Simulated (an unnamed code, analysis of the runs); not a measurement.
# Scatterers in a linear Zn chain, part 2 of 4

Which defect blocks the current most, and in which spin?

unnamed code; DFT PBE, plane waves, PAW; relaxation of a chain's period (the session's first sound run).

So far. Step 2 (The relaxed wire): The cell's length comes to 2.569 Å with no moment. That is +13 % against the start, more than a small adjustment. Step 3 (The wire at its relaxed period): At the computed energy nearest the Fermi level there are 0 channels a spin, and the thermal average gives 0.208 G₀; the gap is 0.16 eV.

### 4. Relaxing the junction, 18 atoms, spin none, defect CCCC set into the chain

This step: DFT PBE, plane waves, PAW; relaxation of a junction in a chain, ends held (unnamed code).

System of this step: linear Zn chain, CCCC set into the chain. The cell holds 18 atoms: 14 Zn and 4 C. Its edges and angles: a = 7.500 Å, b = 7.500 Å, c = 41.264 Å, α = 90.0°, β = 90.0°, γ = 90.0°. Regions: held atoms, 8 atoms (8 Zn); free atoms, 10 atoms (6 Zn and 4 C). Vacuum lies along a and b. The structure's axis is c.

10 atoms at the defect are free to relax, while 8 stay where the perfect chain has them, so that the ends still repeat as a lead.

File input.yaml:

```yaml
crystal:
  lattice:
    - [7.5, 0.0, 0.0]
    - [0.0, 7.5, 0.0]
    - [0.0, 0.0, 41.2641470535]
  atoms:
    - { symbol: Zn, position: [0.5, 0.5, 0.0] }
    - { symbol: Zn, position: [0.5, 0.5, 0.062249382] }
    - { symbol: Zn, position: [0.5, 0.5, 0.124498764] }
    - { symbol: Zn, position: [0.5, 0.5, 0.186748146] }
    - { symbol: Zn, position: [0.5, 0.5, 0.248997527] }
    - { symbol: Zn, position: [0.5, 0.5, 0.311246909] }
    - { symbol: Zn, position: [0.5, 0.5, 0.373496291] }
    - { symbol: Zn, position: [0.5, 0.5, 0.435745673] }
    - { symbol: Zn, position: [0.5, 0.5, 0.626503709] }
    - { symbol: Zn, position: [0.5, 0.5, 0.688753091] }
    - { symbol: Zn, position: [0.5, 0.5, 0.751002473] }
    - { symbol: Zn, position: [0.5, 0.5, 0.813251854] }
    - { symbol: Zn, position: [0.5, 0.5, 0.875501236] }
    - { symbol: Zn, position: [0.5, 0.5, 0.937750618] }
    - { symbol: C, position: [0.5, 0.5, 0.481330039] }
    - { symbol: C, position: [0.5, 0.5, 0.512107363] }
    - { symbol: C, position: [0.5, 0.5, 0.542884686] }
    - { symbol: C, position: [0.5, 0.5, 0.57366201] }
kpoints:
  mp_grid: { grid: [1, 1, 2] }
scf:
  occupations: { method: fermi_dirac, width: 0.05 }
hamiltonian:
  xc: pbe
relax:
  constraints: [{ sites: [0, 1, 2, 3, 10, 11, 12, 13] }]
  f_tol: 0.03
  max_steps: 40
```

Launch:

```bash
dft run input.yaml --threads 4 --pin off --max-ram 8192MiB --backend cpu --events-out ev --progress --plain --runs-dir out
```

Numbers of over 12 decimals in the logs are rounded to 6 here.

The log of the run:

```text
[...]
Crystal: 18 atoms, lattice volume = 2321.108 Å³
Basis set: ecut = 420 eV, 45457 PW (Γ), exchange–correlation on 108×108×576 points (8 copies of the dense FFT grid, shifted against one another)
Bands: 111, of which v1, the nominal top of the filled ones, is band 92 counted from 1 (91 counted from 0)
Symmetry: 8 space group operations
[...]
k-points: 2
[...]
SCF iter   1: F=—  HF=-47452.179340 eV  |F-HF|=—  |Δ(HF+E_count)|=         —  Δρ=3.54e-3  dr2=1.02e0  ethr=1.77e-3  ⟨swp⟩=17.0  Hψ=1323  notcnv=0
[...]
SCF iter  10: F=-47451.934686 eV  HF=-47451.934694 eV  |F-HF|=7.71e-6  |Δ(HF+E_count)|=   2.70e-6  Δρ=9.32e-6  dr2=1.05e-5  ethr=1.22e-8  ⟨swp⟩=4.0  Hψ=695  notcnv=0
SCF 1 converged in 10 iterations: F = -47451.934686 eV  dr2 = 1.05e-5
[...]
relax step   1: F+E_penalty+E_count = -47451.93468641 eV  Δ(F+E_penalty+E_count) = +0.000e0 eV  max|allowed force component| = 6.836e0 eV/Å  Δτ_max = 0.0000 Å  (10 SCF iters, dr2 threshold 2.25e-5 eV, accepted)
[...]
SCF iter   7: F=-47452.451266 eV  HF=-47452.451297 eV  |F-HF|=3.09e-5  |Δ(HF+E_count)|=   1.88e-5  Δρ=3.50e-5  dr2=4.14e-5  ethr=5.43e-8  ⟨swp⟩=3.0  Hψ=988  notcnv=0
SCF 2 converged in 7 iterations: F = -47452.451266 eV  dr2 = 4.14e-5
relax step   2: F+E_penalty+E_count = -47452.45126585 eV  Δ(F+E_penalty+E_count) = -5.166e-1 eV  max|allowed force component| = 2.257e0 eV/Å  Δτ_max = 0.1697 Å  (7 SCF iters, dr2 threshold 1.00e-4 eV, accepted)
[...]
SCF iter   7: F=-47452.532246 eV  HF=-47452.532266 eV  |F-HF|=2.03e-5  |Δ(HF+E_count)|=   9.37e-6  Δρ=3.48e-5  dr2=3.20e-5  ethr=5.43e-8  ⟨swp⟩=3.0  Hψ=997  notcnv=0
SCF 3 converged in 7 iterations: F = -47452.532246 eV  dr2 = 3.20e-5
[...]
relax step   3: F+E_penalty+E_count = -47452.53224566 eV  Δ(F+E_penalty+E_count) = -8.098e-2 eV  max|allowed force component| = 4.462e-1 eV/Å  Δτ_max = 0.1577 Å  (7 SCF iters, dr2 threshold 1.00e-4 eV, accepted)
[...]
relax step   4: F+E_penalty+E_count = -47452.53945573 eV  Δ(F+E_penalty+E_count) = -7.210e-3 eV  max|allowed force component| = 4.467e-2 eV/Å  Δτ_max = 0.0389 Å  (6 SCF iters, dr2 threshold 1.24e-5 eV, accepted)
SCF iter   1: F=—  HF=-47452.539839 eV  |F-HF|=—  |Δ(HF+E_count)|=         —  Δρ=1.26e-4  dr2=4.13e-4  ethr=2.65e-6  ⟨swp⟩=3.0  Hψ=502  notcnv=0  defer=3
[...]
SCF iter   8: F=-47452.539516 eV  HF=-47452.539516 eV  |F-HF|=6.11e-8  |Δ(HF+E_count)|=   1.95e-8  Δρ=1.02e-6  dr2=5.55e-8  ethr=5.43e-11  ⟨swp⟩=4.0  Hψ=778  notcnv=0
SCF 5 converged in 8 iterations: F = -47452.539516 eV  dr2 = 5.55e-8
relax step   5: F+E_penalty+E_count = -47452.53951563 eV  Δ(F+E_penalty+E_count) = -5.990e-5 eV  max|allowed force component| = 1.845e-2 eV/Å  Δτ_max = 0.0079 Å  (8 SCF iters, accepted)
SCF converged after 8 iterations
Free energy (F): -47452.539516 eV
[...]
Internal energy: -47452.529413 eV  (E = F + TS)
E sigma→0 (E₀):  -47452.534464 eV
Entropy (-TS):   -0.010103 eV (-0.561 meV/atom)
Fermi energy:    -1.465787 eV
[...]
--- Forces (eV/Å), atoms counted from 1 ---
  atom   1  Zn     0.00000000     0.00000000    -0.00705902
  atom   2  Zn     0.00000000     0.00000000    -0.00416574
  atom   3  Zn     0.00000000     0.00000000     0.00448270
  atom   4  Zn     0.00000000     0.00000000     0.36597293
  atom   5  Zn    -0.00000000     0.00000000    -0.01845137
  atom   6  Zn     0.00000000     0.00000000     0.00451493
  atom   7  Zn     0.00000000     0.00000000    -0.00187990
  atom   8  Zn     0.00000000     0.00000000    -0.00041006
  atom   9  Zn    -0.00000000     0.00000000     0.00220948
  atom  10  Zn     0.00000000     0.00000000     0.00241865
  atom  11  Zn     0.00000000     0.00000000    -0.26303512
  atom  12  Zn    -0.00000000     0.00000000    -0.05198018
  atom  13  Zn    -0.00000000     0.00000000    -0.02258175
  atom  14  Zn    -0.00000000     0.00000000    -0.01165489
  atom  15  C      0.00000000     0.00000000     0.00220191
  atom  16  C      0.00000000     0.00000000     0.00220258
  atom  17  C      0.00000000     0.00000000    -0.00067185
  atom  18  C      0.00000000     0.00000000    -0.00206898
  max |Σ_I F_I| component: 4.43e-5 eV/Å
--- Relaxed structure (5 steps of the walk, 5 accepted, 0 SCFs on fresh bases) ---
  F+E_penalty+E_count = -47452.53951563 eV   max|allowed force component| = 1.845e-2 eV/Å
  atoms:
    - { symbol: Zn, position: [0.5, 0.5, 0.0] }
    - { symbol: Zn, position: [0.5, 0.5, 0.062249] }
    - { symbol: Zn, position: [0.5, 0.5, 0.124499] }
    - { symbol: Zn, position: [0.5, 0.5, 0.186748] }
    - { symbol: Zn, position: [0.5, 0.5, 0.252163] }
    - { symbol: Zn, position: [0.5, 0.5, 0.316802] }
    - { symbol: Zn, position: [0.5, 0.5, 0.380240] }
    - { symbol: Zn, position: [0.5, 0.5, 0.440866] }
    - { symbol: Zn, position: [0.5, 0.5, 0.627129] }
    - { symbol: Zn, position: [0.5, 0.5, 0.687699] }
    - { symbol: Zn, position: [0.5, 0.5, 0.751002] }
    - { symbol: Zn, position: [0.5, 0.5, 0.813251854] }
    - { symbol: Zn, position: [0.5, 0.5, 0.875501] }
    - { symbol: Zn, position: [0.5, 0.5, 0.937751] }
    - { symbol: C, position: [0.5, 0.5, 0.487443] }
    - { symbol: C, position: [0.5, 0.5, 0.517500] }
    - { symbol: C, position: [0.5, 0.5, 0.550509] }
    - { symbol: C, position: [0.5, 0.5, 0.580567] }
```

It took 42 s on 4 threads of Arm Neoverse V2, shared host; peak memory 3.1 GiB; 2.7 min of CPU time.

The steps of the relaxation:

```tsv
step	energy less that of the first step (eV)	largest force component (eV/Å)
1	0.0000	6.8362
2	-0.5166	2.2570
3	-0.5976	0.4461
4	-0.6048	0.0447
5	-0.6048	0.0185
```

Forces are held to the 8 operations that the run works with; a distortion that breaks them can't arise in this run.

The atoms that moved most (Å):

```tsv
atom	dx	dy	dz	length
C17	0.000	0.000	0.315	0.315
C18	0.000	0.000	0.285	0.285
Zn7	0.000	0.000	0.278	0.278
C15	0.000	0.000	0.252	0.252
Zn6	0.000	0.000	0.229	0.229
C16	0.000	0.000	0.223	0.223
Zn8	0.000	0.000	0.211	0.211
Zn5	0.000	0.000	0.131	0.131
```

This step gave:

```yaml
energy_at_zero_smearing: -47452.5345 eV
```

The largest force component on a free atom ends at 0.018 eV/Å, under the limit of 0.03. The first C ends nearest to C at 1.24 Å and Zn at 1.92 Å.

### 5. The open system, 18 atoms, defect CCCC set into the chain

This step: DFT PBE, plane waves, PAW; transmission of a junction in a chain (unnamed code).

The cell is now read as a scatterer between two semi-infinite leads, named by two sites one period apart. The scattering states in its self-consistent potential are matched to the leads' states at each energy. One point across is taken, as for a wire in vacuum.

File input.yaml:

```yaml
crystal:
  lattice:
    - [7.5, 0.0, 0.0]
    - [0.0, 7.5, 0.0]
    - [0.0, 0.0, 41.2641470535]
  atoms:
    - { symbol: Zn, position: [0.5, 0.5, 0.0] }
    - { symbol: Zn, position: [0.5, 0.5, 0.062249382] }
    - { symbol: Zn, position: [0.5, 0.5, 0.124498764] }
    - { symbol: Zn, position: [0.5, 0.5, 0.186748146] }
    - { symbol: Zn, position: [0.5, 0.5, 0.2521633749] }
    - { symbol: Zn, position: [0.5, 0.5, 0.316802486] }
    - { symbol: Zn, position: [0.5, 0.5, 0.3802402042] }
    - { symbol: Zn, position: [0.5, 0.5, 0.4408659145] }
    - { symbol: Zn, position: [0.5, 0.5, 0.6271287942] }
    - { symbol: Zn, position: [0.5, 0.5, 0.6876990055] }
    - { symbol: Zn, position: [0.5, 0.5, 0.751002473] }
    - { symbol: Zn, position: [0.5, 0.5, 0.813251854] }
    - { symbol: Zn, position: [0.5, 0.5, 0.875501236] }
    - { symbol: Zn, position: [0.5, 0.5, 0.937750618] }
    - { symbol: C, position: [0.5, 0.5, 0.4874431404] }
    - { symbol: C, position: [0.5, 0.5, 0.5175002775] }
    - { symbol: C, position: [0.5, 0.5, 0.5505086151] }
    - { symbol: C, position: [0.5, 0.5, 0.5805669969] }
kpoints:
  mp_grid: { grid: [1, 1, 3] }
scf:
  occupations: { method: fermi_dirac, width: 0.05 }
hamiltonian:
  xc: pbe
output:
  transmission:
    e_range: [-2, 2]
    de: 0.035
    kmesh: [1, 1]
    reduced_basis: true
    leads: [[13, 0]]
  dos: { projected: true, e_range: [-4, 3] }
  write_potential: true
  write_density: true
  volumetric_format: npy
```

The log of the run:

```text
[...]
Crystal: 18 atoms, lattice volume = 2321.108 Å³
Basis set: ecut = 420 eV, 45457 PW (Γ)
Bands: 111, of which v1, the nominal top of the filled ones, is band 92 counted from 1 (91 counted from 0)
Symmetry: 8 space group operations
[...]
k-points: 2 of 3 (time reversal used)
[...]
SCF iter   1: F=—  HF=-47452.688019 eV  |F-HF|=—  |Δ(HF+E_count)|=         —  Δρ=3.41e-3  dr2=6.22e-1  ethr=1.77e-3  ⟨swp⟩=19.5  Hψ=1463  notcnv=0  defer=2
[...]
SCF iter  14: F=-47452.539686 eV  HF=-47452.539686 eV  |F-HF|=3.07e-8  |Δ(HF+E_count)|=   4.05e-9  Δρ=4.91e-7  dr2=3.61e-8  ethr=5.43e-11  ⟨swp⟩=16.0  Hψ=634  notcnv=0
SCF 1 converged in 14 iterations: F = -47452.539686 eV  dr2 = 3.61e-8
[...]
transmission: 52 of 312 steps passed
transmission: 104 of 312 steps passed
[...]
transmission: 312 of 312 steps passed
WARN: The output density's exchange-correlation potential varies sharply where the density is thin. Do not read a vacuum level from v_tot or v_xc, or from such a field of the output density. On a cell that repeats whose density bears no net charge and no dipole along the vacuum's axis use v_es (v_loc + v_h of the components); under efield.dipole_correction with no amplitude use v_es + v_field, which holds any externa [...]
Second SCF, for the conductance: iteration 1, dr2 4.077e-4 eV
Second SCF, for the conductance: iteration 2, dr2 1.230e-3 eV
Second SCF, for the conductance: iteration 3, dr2 1.713e-5 eV
Second SCF, for the conductance: iteration 4, dr2 1.184e-5 eV
Second SCF, for the conductance: iteration 5, dr2 2.059e-6 eV
Second SCF, for the conductance: iteration 6, dr2 2.383e-7 eV
Second SCF, for the conductance: iteration 7, dr2 3.965e-8 eV
transmission: 52 of 312 steps passed
transmission: 104 of 312 steps passed
[...]
transmission: 312 of 312 steps passed
SCF converged after 14 iterations
Free energy (F): -47452.539686 eV
[...]
Internal energy: -47452.529597 eV  (E = F + TS)
E sigma→0 (E₀):  -47452.534641 eV
Entropy (-TS):   -0.010089 eV (-0.560 meV/atom)
Fermi energy:    -1.465902 eV
[...]
--- Band table (eV) ---
  k-point 0: bands = [... 88 lower, -3.3799, -3.0999, -2.3735, -1.7014, -1.1899, -1.1899, -0.9949, -0.9949, ... 15 higher]
  k-point 1: bands = [... 88 lower, -3.3798, -3.1091, -2.3644, -1.7087, -1.1896, -1.1896, -0.9983, -0.9983, ... 15 higher]
--- Transmission ---
  basis      : 497 plane waves across, 52 finite elements along
  points     : 1, standing for a mesh of 1 x 1
[...]
crystal 0  : Zn1, at the sites [13, 0], period 2.5687 Å, over 20.55 Å; its Hamiltonian steps by up to 11.1 meV
[...]
filled         : 75.3 meV under the level at which it is neutral
    channels       : 1.000000e0 a spin
[...]
junction   : crystal 0 to crystal 0, -0.59 to 38.11 Å
    transmission   : 3.003901e-4 a spin
    error estimate : 1.343181e-8 a spin from the reduction of the transverse basis, at the most 5.595910e-4 at 1.885000 eV
    conductance    : 3.6917e10 S/m² at 300 K (3.7089e10 on every other energy)
    error estimate : 0.5 % from the energy spacing and 0.0 % from band edges of the leads and from resonances (wavevectors taken as independent; lower de), 0.0 % from the reduction of the transverse basis, 37.3 % from the steps of its leads' Hamiltonians or their offsets (lay more layers), 86.5 % from the distance to neutral
    resistance     : 2.7079e1 Ω µm² beyond half of each lead's own
```

It took 2.4 min on 4 threads; peak memory 5 GiB; 9.1 min of CPU time.

Numbers from this step:

```
energy at zero smearing                                      : -47452.5346 eV
transmission at the energy nearest the Fermi level, one spin : 3.00e-4
channels at the energy nearest the Fermi level, one spin     : 1
step of the lead's Hamiltonian                               : 11.1 meV
conductance of the junction                                  : 2.68e-4 G₀
```

Transmission, one spin against energy, zero at the Fermi level:

```tsv
energy (eV)	transmission, one spin
-2.000	1.0e-3
-1.895	9.0e-4
-1.790	8.3e-4
-1.685	7.6e-4
-1.615	7.3e-4
-1.510	6.9e-4
-1.405	6.6e-4
-1.300	6.4e-4
-1.195	6.3e-4
-1.090	6.4e-4
-0.985	6.5e-4
-0.915	6.6e-4
-0.810	6.9e-4
-0.705	7.2e-4
-0.600	7.6e-4
-0.495	8.1e-4
-0.390	8.5e-4
-0.285	8.6e-4
-0.215	8.4e-4
-0.110	7.0e-4
-0.005	3.0e-4
0.100	0
0.205	3.1e-6
0.310	7.5e-5
0.415	6.7e-4
0.485	0.00266
0.590	0.0212
0.695	0.155
0.800	0.390
0.905	0.444
1.010	0.534
1.115	0.708
1.185	0.868
1.290	1.15
1.395	1.41
1.500	1.60
1.605	1.70
1.710	1.76
1.815	1.82
1.885	1.86
```

The open channels of the lead, one spin by energy, zero at the Fermi level:

```tsv
energy (eV)	open channels of the lead, one spin
-2.00	1
-1.90	1
-1.79	1
-1.69	1
-1.58	1
-1.48	1
-1.37	1
-1.23	1
-1.12	1
-1.02	1
-0.92	1
-0.81	1
-0.70	1
-0.60	1
-0.49	1
-0.39	1
-0.28	1
-0.18	1
-0.07	1
-0.01	1
0.07	0
0.17	0
0.28	2
0.38	2
0.48	2
0.59	2
0.69	3
0.80	3
0.91	3
1.01	3
1.11	3
1.22	3
1.36	3
1.47	3
1.57	3
1.68	3
1.78	3
1.89	4
1.99	4
```

Projected DOS an atom over height of the atomic layer and energy from the Fermi level.  broadened by a Gaussian of 0.15 eV, since few k-points sample the long cell.

Ten even steps from '0' (0.00 states/eV) to '9' (3.18 states/eV), each cell a mean:
```
000000001001000000
000000001001000000
000000000000000000
000000000000000000
000000000000000000
000000000000000000
000000000000000000
000000000000000000
000000000000000000
111000000000100000
000000000000000000
000000000000000000
000110002002000110
000000009449000000
010011005225000100
110011000000001100
000001000000000000
001002000000001001
000000000000000000
110101100000011020
000010100000010000
101030200000020101
```
Columns: height of the atomic layer (Å) from 0 to 38.7 (not evenly spaced); rows upwards: energy from the Fermi level (eV) from -3.98 to 1.47.

By hand: the program gives 3.6917 × 10^10 S/m² over the cell's cross-section of 56.25 Å² = 5.625 × 10^-19 m², so one cell conducts 2.077 × 10^-8 S. Divided by G0 = 2e²/h = 7.748 × 10^-5 S this is 2.7e-4 G0, a resistance of 48156 kΩ.

The conductance is 2.7e-4 G₀, with 1 channel a spin open in the lead. The lead's Hamiltonian steps by 11.1 meV, which the program lets pass, though it counts in the error estimate. The largest term of the program's error estimate is 86 %.

### 6. Conductance and thermopower from T(E)

This step: Landauer integrals over the computed T(E), interpolated linearly between its energies (analysis of the runs above).

Conductance and thermopower are moments of T(E) over the thermal window; sliding the window along E stands for a gate that leaves T(E) rigid.

Numbers from this step:

```
conductance at 300 K, interpolated from T(E) : 2.68e-4 G₀
thermopower at 300 K                         : 111.2 μV/K
Lorenz number over L0                        : 0.6582
```

T(E) held rigid; rough near sharp steps of T(E). Table of conductance at 300 K by shift of the leads' level:

```tsv
shift of the leads' level (eV)	conductance at 300 K (G₀)
0.500	0.00589
0.550	0.0155
0.600	0.0393
0.650	0.0914
0.700	0.180
0.750	0.286
0.800	0.368
0.850	0.414
0.900	0.445
0.950	0.481
1.000	0.531
1.050	0.599
1.100	0.686
1.150	0.791
1.200	0.911
1.250	1.04
1.300	1.17
1.350	1.30
1.400	1.42
1.450	1.51
1.500	1.59
1.550	1.65
1.600	1.69
1.650	1.73
```

T(E) held rigid; rough near sharp steps of T(E). Thermopower at 300 K against shift of the leads' level:

```tsv
shift of the leads' level (eV)	thermopower at 300 K (μV/K)
0.500	-168
0.550	-158
0.600	-140
0.650	-112
0.700	-79.8
0.750	-48.4
0.800	-25.2
0.850	-13.4
0.900	-10.9
0.950	-13.1
1.000	-16.4
1.050	-19.0
1.100	-20.5
1.150	-20.8
1.200	-20.1
1.250	-18.5
1.300	-16.2
1.350	-13.6
1.400	-10.9
1.450	-8.41
1.500	-6.27
1.550	-4.60
1.600	-3.43
1.650	-2.71
```

The two levels move by half the bias each and T(E) is held rigid. Table of current from the zero-bias T(E) by bias:

```tsv
bias (V)	current from the zero-bias T(E) (μA)
0.000	0
0.100	0.00212
0.200	0.00451
0.300	0.00727
0.400	0.0103
0.500	0.0136
0.600	0.0172
0.700	0.0212
0.800	0.0265
0.900	0.0352
1.000	0.0529
1.100	0.0945
1.200	0.197
1.300	0.442
1.400	0.960
1.500	1.87
1.600	3.15
1.700	4.68
1.800	6.35
1.900	8.14
2.000	10.1
```

The thermopower is 111 μV/K. The Lorenz ratio is 0.66, where the Wiedemann-Franz law gives 1.

(Part 2 of 4 ends here.)

[Logs are printed without paths, hosts, clocks, repeated set-up lines and the standing remarks that a program may print on its own settings, such as how far it seeks lower states.]

[Hosts, paths, dates, database ids (printed as entryN), source tags and the programs' standing remarks are cut or masked in the printed files.]
